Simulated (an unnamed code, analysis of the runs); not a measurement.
# Scatterers in a linear Pt chain, part 4 of 5

Wanted: T(E), conductance and thermopower of the chain with each of a few defects.

unnamed code; DFT PBE, plane waves, PAW; relaxation of a chain's period (the session's first sound run).

So far, transmission at the energy nearest the Fermi level, one spin: step 5 (transmission, 13 atoms) 2.12. Also channels at the energy nearest the Fermi level, one spin: step 3 (the wire at its relaxed period) 4.

## 7. Relaxation of the scattering region, 13 atoms (run 2)

This step: DFT PBE, plane waves, PAW; relaxation of a junction in a chain, ends held (unnamed code).

System of this step: linear Pt chain, two Pt replaced by Cu, 2 periods apart. The cell holds 13 atoms: 11 Pt and 2 Cu. Cell: a = 7.500 Å, b = 7.500 Å, c = 30.426 Å, α = 90.0°, β = 90.0°, γ = 90.0°. Regions: held atoms, 8 atoms (8 Pt); free atoms, 5 atoms (3 Pt and 2 Cu). Vacuum lies along a and b. The structure's axis is c.

5 atoms at the defect are free to relax, while 8 stay where the perfect chain has them, so that the ends still repeat as a lead.

Contents of input.yaml:

```yaml
crystal:
  lattice:
    - [7.5, 0.0, 0.0]
    - [0.0, 7.5, 0.0]
    - [0.0, 0.0, 30.4257103835]
  atoms:
    - { symbol: Pt, position: [0.5, 0.5, 0.0] }
    - { symbol: Pt, position: [0.5, 0.5, 0.077287141] }
    - { symbol: Pt, position: [0.5, 0.5, 0.154574283] }
    - { symbol: Pt, position: [0.5, 0.5, 0.231861424] }
    - { symbol: Pt, position: [0.5, 0.5, 0.309148566] }
    - { symbol: Cu, position: [0.5, 0.5, 0.385252498] }
    - { symbol: Pt, position: [0.5, 0.5, 0.461356429] }
    - { symbol: Cu, position: [0.5, 0.5, 0.537460361] }
    - { symbol: Pt, position: [0.5, 0.5, 0.613564293] }
    - { symbol: Pt, position: [0.5, 0.5, 0.690851434] }
    - { symbol: Pt, position: [0.5, 0.5, 0.768138576] }
    - { symbol: Pt, position: [0.5, 0.5, 0.845425717] }
    - { symbol: Pt, position: [0.5, 0.5, 0.922712859] }
kpoints:
  mp_grid: { grid: [1, 1, 2] }
scf:
  occupations: { method: fermi_dirac, width: 0.05 }
hamiltonian:
  xc: pbe
relax:
  constraints: [{ sites: [0, 1, 2, 3, 9, 10, 11, 12] }]
  f_tol: 0.03
  max_steps: 40
```

Started as:

```bash
$ dft run input.yaml --threads 4 --pin off --max-ram 8192MiB --backend cpu --events-out ev --progress --plain --runs-dir out
```

Numbers of over 12 decimals in the logs are rounded to 6 here.

Log:

```text
[...]
Crystal: 13 atoms, lattice volume = 1711.446 Å³
Basis set: ecut = 420 eV, 33493 PW (Γ), exchange–correlation on 108×108×432 points (8 copies of the dense FFT grid, shifted against one another)
Bands: 142, of which v1, the nominal top of the filled ones, is band 118 counted from 1 (117 counted from 0)
Symmetry: 16 space group operations
[...]
k-points: 2
[...]
SCF iter   1: F=—  HF=-150970.491449 eV  |F-HF|=—  |Δ(HF+E_count)|=         —  Δρ=1.71e-2  dr2=3.51e1  ethr=1.77e-3  ⟨swp⟩=6.0  Hψ=1003  notcnv=0  defer=10
[...]
SCF iter  11: F=-150970.199776 eV  HF=-150970.199787 eV  |F-HF|=1.08e-5  |Δ(HF+E_count)|=   5.16e-7  Δρ=2.30e-5  dr2=1.13e-5  ethr=9.53e-9  ⟨swp⟩=2.5  Hψ=805  notcnv=0
SCF 1 converged in 11 iterations: F = -150970.199776 eV  dr2 = 1.13e-5
[...]
relax step   1: F+E_penalty+E_count = -150970.19977628 eV  Δ(F+E_penalty+E_count) = +0.000e0 eV  max|allowed force component| = 1.642e-1 eV/Å  Δτ_max = 0.0000 Å  (11 SCF iters, dr2 threshold 2.25e-5 eV, accepted)
[...]
SCF iter   9: F=-150970.201489 eV  HF=-150970.201490 eV  |F-HF|=9.31e-7  |Δ(HF+E_count)|=   1.44e-7  Δρ=6.57e-6  dr2=9.65e-7  ethr=7.14e-10  ⟨swp⟩=3.0  Hψ=908  notcnv=0
SCF 2 converged in 9 iterations: F = -150970.201489 eV  dr2 = 9.65e-7
relax step   2: F+E_penalty+E_count = -150970.20148931 eV  Δ(F+E_penalty+E_count) = -1.713e-3 eV  max|allowed force component| = 2.975e-2 eV/Å  Δτ_max = 0.0105 Å  (9 SCF iters, dr2 threshold 1.69e-6 eV, accepted)
[...]
SCF iter   5: F=-150970.201490 eV  HF=-150970.201490 eV  |F-HF|=1.33e-8  |Δ(HF+E_count)|=   3.78e-9  Δρ=1.26e-6  dr2=3.37e-8  ethr=4.24e-11  ⟨swp⟩=3.5  Hψ=762  notcnv=0
SCF 3 converged in 5 iterations: F = -150970.201490 eV  dr2 = 3.37e-8
relax step   3: F+E_penalty+E_count = -150970.20149012 eV  Δ(F+E_penalty+E_count) = -8.130e-7 eV  max|allowed force component| = 2.971e-2 eV/Å  Δτ_max = 0.0000 Å  (5 SCF iters, accepted)
SCF converged after 5 iterations
Free energy (F): -150970.201490 eV
[...]
Internal energy: -150970.020398 eV  (E = F + TS)
E sigma→0 (E₀):  -150970.110944 eV
Entropy (-TS):   -0.181093 eV (-13.930 meV/atom)
Fermi energy:    -2.912981 eV
[...]
--- Forces (eV/Å), atoms counted from 1 ---
  atom   1  Pt     0.00000000     0.00000000     0.13441696
  atom   2  Pt     0.00000000     0.00000000     0.31194177
  atom   3  Pt    -0.00000000     0.00000000     0.22476365
  atom   4  Pt     0.00000000    -0.00000000    -0.63379976
  atom   5  Pt     0.00000000     0.00000000     0.02971199
  atom   6  Cu    -0.00000000    -0.00000000    -0.00453008
  atom   7  Pt     0.00000000     0.00000000     0.00000000
  atom   8  Cu     0.00000000    -0.00000000     0.00453008
  atom   9  Pt    -0.00000000     0.00000000    -0.02971199
  atom  10  Pt     0.00000000     0.00000000     0.63379976
  atom  11  Pt    -0.00000000    -0.00000000    -0.22476365
  atom  12  Pt     0.00000000    -0.00000000    -0.31194177
  atom  13  Pt     0.00000000    -0.00000000    -0.13441696
  max |Σ_I F_I| component: 6.79e-26 eV/Å
--- Relaxed structure (3 steps of the walk, 3 accepted, 0 SCFs on fresh bases) ---
  F+E_penalty+E_count = -150970.20149012 eV   max|allowed force component| = 2.971e-2 eV/Å
  atoms:
    - { symbol: Pt, position: [0.5, 0.5, -1.9230767619363798e-10] }
    - { symbol: Pt, position: [0.5, 0.5, 0.077287] }
    - { symbol: Pt, position: [0.5, 0.5, 0.154574] }
    - { symbol: Pt, position: [0.5, 0.5, 0.231861] }
    - { symbol: Pt, position: [0.5, 0.5, 0.308804] }
    - { symbol: Cu, position: [0.5, 0.5, 0.385032] }
    - { symbol: Pt, position: [0.5, 0.5, 0.461356] }
    - { symbol: Cu, position: [0.5, 0.5, 0.537680] }
    - { symbol: Pt, position: [0.5, 0.5, 0.613909] }
    - { symbol: Pt, position: [0.5, 0.5, 0.690851] }
    - { symbol: Pt, position: [0.5, 0.5, 0.768139] }
    - { symbol: Pt, position: [0.5, 0.5, 0.845426] }
    - { symbol: Pt, position: [0.5, 0.5, 0.922713] }
```

Wall time 21 s (4 threads of Arm Neoverse V1, shared host); peak memory 2.4 GiB; 82 s of CPU time.

The steps of the relaxation:

| step | energy less that of the first step (eV) | largest force component (eV/Å) |
| --- | --- | --- |
| 1 | 0.0000 | 0.1642 |
| 2 | -0.0017 | 0.0297 |
| 3 | -0.0017 | 0.0297 |

The run keeps the 16 symmetry operations that it works with, so distortions that break them were not tested.

The atoms that moved most (Å):

| atom | dx | dy | dz | length |
| --- | --- | --- | --- | --- |
| Pt5 | 0.000 | 0.000 | -0.010 | 0.010 |
| Pt9 | 0.000 | 0.000 | 0.010 | 0.010 |
| Cu6 | 0.000 | 0.000 | -0.007 | 0.007 |
| Cu8 | 0.000 | 0.000 | 0.007 | 0.007 |

This step gave:

- energy at zero smearing: -150970.1109 eV

The largest force component on a free atom ends at 0.030 eV/Å, under the limit of 0.03. The first Cu ends nearest to Pt at 2.32 Å and Pt at 2.32 Å.

## 8. Transmission, 13 atoms (run 2)

This step: DFT PBE, plane waves, PAW; transmission of a junction in a chain (unnamed code).

The transmission is computed for this geometry in the same way.

Contents of input.yaml:

```yaml
crystal:
  lattice:
    - [7.5, 0.0, 0.0]
    - [0.0, 7.5, 0.0]
    - [0.0, 0.0, 30.4257103835]
  atoms:
    - { symbol: Pt, position: [0.5, 0.5, -2.0e-10] }
    - { symbol: Pt, position: [0.5, 0.5, 0.0772871413] }
    - { symbol: Pt, position: [0.5, 0.5, 0.1545742828] }
    - { symbol: Pt, position: [0.5, 0.5, 0.2318614243] }
    - { symbol: Pt, position: [0.5, 0.5, 0.3088036151] }
    - { symbol: Cu, position: [0.5, 0.5, 0.3850324736] }
    - { symbol: Pt, position: [0.5, 0.5, 0.4613564293] }
    - { symbol: Cu, position: [0.5, 0.5, 0.537680385] }
    - { symbol: Pt, position: [0.5, 0.5, 0.6139092435] }
    - { symbol: Pt, position: [0.5, 0.5, 0.6908514343] }
    - { symbol: Pt, position: [0.5, 0.5, 0.7681385758] }
    - { symbol: Pt, position: [0.5, 0.5, 0.8454257173] }
    - { symbol: Pt, position: [0.5, 0.5, 0.9227128588] }
kpoints:
  mp_grid: { grid: [1, 1, 4] }
scf:
  occupations: { method: fermi_dirac, width: 0.05 }
hamiltonian:
  xc: pbe
output:
  transmission:
    e_range: [-2, 2]
    de: 0.035
    kmesh: [1, 1]
    reduced_basis: true
    leads: [[12, 0]]
  dos: { projected: true, e_range: [-4, 3] }
  write_potential: true
  write_density: true
  volumetric_format: npy
```

Log:

```text
[...]
Crystal: 13 atoms, lattice volume = 1711.446 Å³
Basis set: ecut = 420 eV, 33493 PW (Γ)
Bands: 142, of which v1, the nominal top of the filled ones, is band 118 counted from 1 (117 counted from 0)
Symmetry: 16 space group operations
[...]
k-points: 3 of 4
[...]
SCF iter   1: F=—  HF=-150970.475510 eV  |F-HF|=—  |Δ(HF+E_count)|=         —  Δρ=1.73e-2  dr2=3.76e1  ethr=1.77e-3  ⟨swp⟩=6.3  Hψ=1523  notcnv=0  defer=14
[...]
SCF iter  14: F=-150970.166183 eV  HF=-150970.166183 eV  |F-HF|=2.11e-8  |Δ(HF+E_count)|=   1.79e-7  Δρ=7.64e-7  dr2=2.48e-8  ethr=4.24e-11  ⟨swp⟩=17.0  Hψ=1151  notcnv=0
SCF 1 converged in 14 iterations: F = -150970.166183 eV  dr2 = 2.48e-8
[...]
transmission: 38 of 228 steps passed
transmission: 76 of 228 steps passed
[...]
transmission: 228 of 228 steps passed
[...]
SCF converged after 14 iterations
Free energy (F): -150970.166183 eV
[...]
Internal energy: -150969.963691 eV  (E = F + TS)
E sigma→0 (E₀):  -150970.064937 eV
Entropy (-TS):   -0.202492 eV (-15.576 meV/atom)
Fermi energy:    -2.916169 eV
[...]
--- Band table (eV) ---
  k-point 0: bands = [... 114 lower, -3.1237, -3.0938, -2.9159, -2.9159, -2.7888, -2.6531, -2.6531, -2.6394, ... 20 higher]
  k-point 1: bands = [... 114 lower, -3.1318, -3.0214, -3.0214, -3.0153, -2.8928, -2.8066, -2.6274, -2.5895, ... 20 higher]
  k-point 2: bands = [... 114 lower, -3.1574, -3.1358, -3.1318, -3.1102, -2.9450, -2.8309, -2.6244, -2.5407, ... 20 higher]
--- Transmission ---
  basis      : 497 plane waves across, 38 finite elements along
  points     : 1, standing for a mesh of 1 x 1
[...]
filled         : 70.4 meV under the level at which it is neutral
    channels       : 4.000000e0 a spin
[...]
junction   : crystal 0 to crystal 0, -0.48 to 27.60 Å
    transmission   : 2.289953e0 a spin
[...]
conductance    : 3.1033e14 S/m² at 300 K (3.0984e14 on every other energy)
[...]
resistance     : 1.4075e-3 Ω µm² beyond half of each lead's own
```

Wall time 52 s (4 threads); peak memory 3.3 GiB; 3.2 min of CPU time.

Numbers from this step:

```
energy at zero smearing                                      : -150970.0649 eV
transmission at the energy nearest the Fermi level, one spin : 2.290
step of the lead's Hamiltonian                               : 52.4 meV
conductance of the junction                                  : 2.253 G₀
```

Table of transmission, one spin by energy, zero at the Fermi level:

| energy (eV) | transmission, one spin |
| --- | --- |
| -2.00 | 2.33 |
| -1.90 | 1.97 |
| -1.79 | 1.66 |
| -1.69 | 1.46 |
| -1.58 | 1.43 |
| -1.51 | 2.59 |
| -1.48 | 1.74 |
| -1.37 | 1.26 |
| -1.23 | 1.08 |
| -1.12 | 1.09 |
| -1.02 | 1.17 |
| -0.92 | 1.33 |
| -0.81 | 1.58 |
| -0.70 | 1.92 |
| -0.60 | 2.33 |
| -0.49 | 2.71 |
| -0.39 | 2.69 |
| -0.28 | 2.55 |
| -0.18 | 2.51 |
| -0.07 | 2.50 |
| -0.01 | 2.29 |
| 0.07 | 1.99 |
| 0.17 | 1.60 |
| 0.28 | 1.35 |
| 0.38 | 1.18 |
| 0.48 | 1.07 |
| 0.59 | 1.00 |
| 0.69 | 0.968 |
| 0.80 | 0.955 |
| 0.91 | 0.954 |
| 1.01 | 0.958 |
| 1.11 | 0.965 |
| 1.22 | 0.972 |
| 1.36 | 0.981 |
| 1.47 | 0.986 |
| 1.57 | 0.990 |
| 1.68 | 0.994 |
| 1.78 | 0.997 |
| 1.89 | 0.999 |
| 1.99 | 1.000 |

Table of open channels of the lead, one spin by energy, zero at the Fermi level:

| energy (eV) | open channels of the lead, one spin |
| --- | --- |
| -2.000 | 3 |
| -1.790 | 3 |
| -1.615 | 4 |
| -1.405 | 6 |
| -1.195 | 6 |
| -0.985 | 6 |
| -0.810 | 6 |
| -0.600 | 6 |
| -0.390 | 4 |
| -0.215 | 4 |
| -0.005 | 4 |
| 0.205 | 4 |
| 0.415 | 3 |
| 0.590 | 3 |
| 0.800 | 3 |
| 1.010 | 1 |
| 1.185 | 1 |
| 1.395 | 1 |
| 1.605 | 1 |
| 1.815 | 1 |

Projected DOS an atom over height of the atomic layer and energy from the Fermi level. Layers: Pt Pt Pt Pt Cu Pt Cu Pt Pt Pt Pt Pt Pt (hydrogen named only where alone); broadened by a Gaussian of 0.15 eV, since few k-points sample the long cell.

Values in states/eV, 22 rows by 13 columns, each cell a mean:
```
 0.2  0.1  0.1  0.2  0.2  0.1  0.2  0.2  0.1  0.1  0.2  0.1  0.1
 0.2  0.2  0.2  0.1  0.1  0.2  0.1  0.1  0.2  0.2  0.2  0.3  0.3
 1.0  0.9  0.7  0.4  0.3  0.3  0.3  0.4  0.7  0.9  1.0  1.4  1.4
 1.2  1.2  0.9  0.7  0.5  0.4  0.5  0.7  0.9  1.2  1.2  1.5  1.5
 1.4  1.7  1.9  1.6  0.6  1.0  0.6  1.6  1.9  1.7  1.4  1.1  1.1
 1.5  1.6  2.1  2.2  0.9  3.8  0.9  2.2  2.1  1.6  1.5  1.3  1.3
 1.4  0.9  1.9  3.0  1.5 12.2  1.5  3.0  1.9  0.9  1.4  1.9  1.9
 2.6  2.0  3.1  6.2  1.4 10.0  1.4  6.2  3.1  2.0  2.6  3.6  3.6
 4.2  3.7  2.8  7.0  1.2  3.7  1.2  7.0  2.8  3.7  4.2  4.3  4.3
 4.2  4.4  2.2  4.0  1.1  1.5  1.1  4.0  2.2  4.4  4.2  3.4  3.4
 4.7  3.0  4.5  3.1  2.1  1.5  2.1  3.1  4.5  3.0  4.7  3.8  3.8
 4.2  4.0  5.3  2.3  8.7  1.3  8.7  2.3  5.3  4.0  4.2  4.6  4.6
 3.9  6.2  4.4  2.6  9.3  1.3  9.3  2.6  4.4  6.2  3.9  3.8  3.8
 1.5  2.3  1.6  1.1  2.8  0.8  2.8  1.1  1.6  2.3  1.5  1.5  1.5
 0.8  0.7  0.9  0.6  2.7  0.8  2.7  0.6  0.9  0.7  0.8  0.8  0.8
 0.7  0.7  0.7  0.7  2.9  1.3  2.9  0.7  0.7  0.7  0.7  0.8  0.8
 0.6  1.1  0.5  1.1  3.0  1.4  3.0  1.1  0.5  1.1  0.6  0.9  0.9
 0.8  0.7  0.5  1.1  1.8  0.7  1.8  1.1  0.5  0.7  0.8  0.6  0.6
 1.6  0.3  1.1  1.4  0.8  0.4  0.8  1.4  1.1  0.3  1.6  0.7  0.7
 0.8  0.6  1.4  1.1  0.5  0.5  0.5  1.1  1.4  0.6  0.8  1.4  1.4
 0.5  1.0  1.7  1.0  0.4  0.3  0.4  1.0  1.7  1.0  0.5  1.6  1.6
 1.5  2.6  2.2  0.8  0.4  0.5  0.4  0.8  2.2  2.6  1.5  0.6  0.6
```
Columns: height of the atomic layer (Å) from 2.35 to 30.4; rows upwards: energy from the Fermi level (eV) from -3.98 to 1.47.

The conductance is 2.25 G₀, with 4 channels a spin open in the lead. The lead's Hamiltonian steps by 52.4 meV, which the program calls too much for a lead. The largest term of the program's error estimate is 17 %.

## 9. Landauer integrals, 13 atoms

This step: Landauer integrals over the computed T(E), interpolated linearly between its energies (analysis of the runs above).

This step gave:

```
conductance at 300 K, interpolated from T(E) : 2.251 G₀
thermopower at 300 K                         : 11.46 μV/K
Lorenz number over L0                        : 0.9709
```

T(E) held rigid; rough near sharp steps of T(E). Table of conductance at 300 K by shift of the leads' level:

shift of the leads' level (eV), conductance at 300 K (G₀) and a bar from the least value:
```
    -1.65       1.45 #########
    -1.55       1.71 #############
    -1.45       1.66 ############
    -1.40       1.41 ########
    -1.30       1.15 ###
    -1.20       1.09 ##
    -1.10       1.11 ###
    -1.05       1.15 ###
    -0.95       1.28 ######
    -0.85       1.48 #########
    -0.75       1.77 ##############
    -0.65       2.14 #####################
    -0.60       2.32 ########################
    -0.50       2.63 #############################
    -0.40       2.68 ##############################
    -0.30       2.58 ############################
    -0.20       2.52 ###########################
    -0.15       2.52 ###########################
    -0.05       2.41 #########################
     0.05       2.06 ###################
     0.15       1.68 #############
     0.20       1.53 ##########
     0.30       1.31 ######
     0.40       1.16 ####
     0.50       1.06 ##
     0.60       1.00 #
     0.65       0.98 
     0.75       0.96 
     0.85       0.95 
     0.95       0.96 
     1.05       0.96 
     1.10       0.96 
     1.20       0.97 
     1.30       0.98 
     1.40       0.98 
     1.45       0.99 #
     1.55       0.99 #
     1.65       0.99 #
```

T(E) held rigid; rough near sharp steps of T(E). Table of thermopower at 300 K by shift of the leads' level:

```
shift of the leads' level (eV)  thermopower at 300 K (μV/K)
                         -1.65                        0.437
                         -1.55                        -19.6
                         -1.45                         22.2
                         -1.40                         21.0
                         -1.30                         8.86
                         -1.20                        0.940
                         -1.10                        -3.96
                         -1.05                        -5.96
                         -0.95                        -9.43
                         -0.85                        -12.2
                         -0.75                        -13.6
                         -0.65                        -12.8
                         -0.60                        -11.3
                         -0.50                        -5.27
                         -0.40                         1.24
                         -0.30                         2.93
                         -0.20                        0.365
                         -0.15                        0.546
                         -0.05                         7.47
                          0.05                         14.1
                          0.15                         14.2
                          0.20                         12.6
                          0.30                         9.96
                          0.40                         7.88
                          0.50                         5.54
                          0.60                         3.30
                          0.65                         2.36
                          0.75                        0.980
                          0.85                        0.182
                          0.95                       -0.259
                          1.05                       -0.508
                          1.10                       -0.525
                          1.20                       -0.493
                          1.30                       -0.441
                          1.40                       -0.384
                          1.45                       -0.354
                          1.55                       -0.293
                          1.65                       -0.233
```

The two levels move by half the bias each and T(E) is held rigid. Table of current from the zero-bias T(E) by bias:

```csv
bias (V),current from the zero-bias T(E) (μA)
0.000,0
0.100,17.4
0.200,34.5
0.300,51.0
0.400,67.0
0.500,82.5
0.600,97.6
0.700,113
0.800,128
0.900,142
1.000,157
1.100,171
1.200,184
1.300,197
1.400,208
1.500,219
1.600,229
1.700,239
1.800,248
1.900,257
2.000,266
```

The thermopower is 11.5 μV/K. The Lorenz ratio is 0.97, where the Wiedemann-Franz law gives 1. Moving the level by up to 0.1 eV either way gives 3.2 to 15 μV/K.

(Continued in part 5 of 5.)

[Logs are printed without paths, hosts, clocks, repeated set-up lines and the standing remarks that a program may print on its own settings, such as how far it seeks lower states.]

[Hosts, paths, dates, database ids (printed as entryN), source tags and the programs' standing remarks are cut or masked in the printed files.]
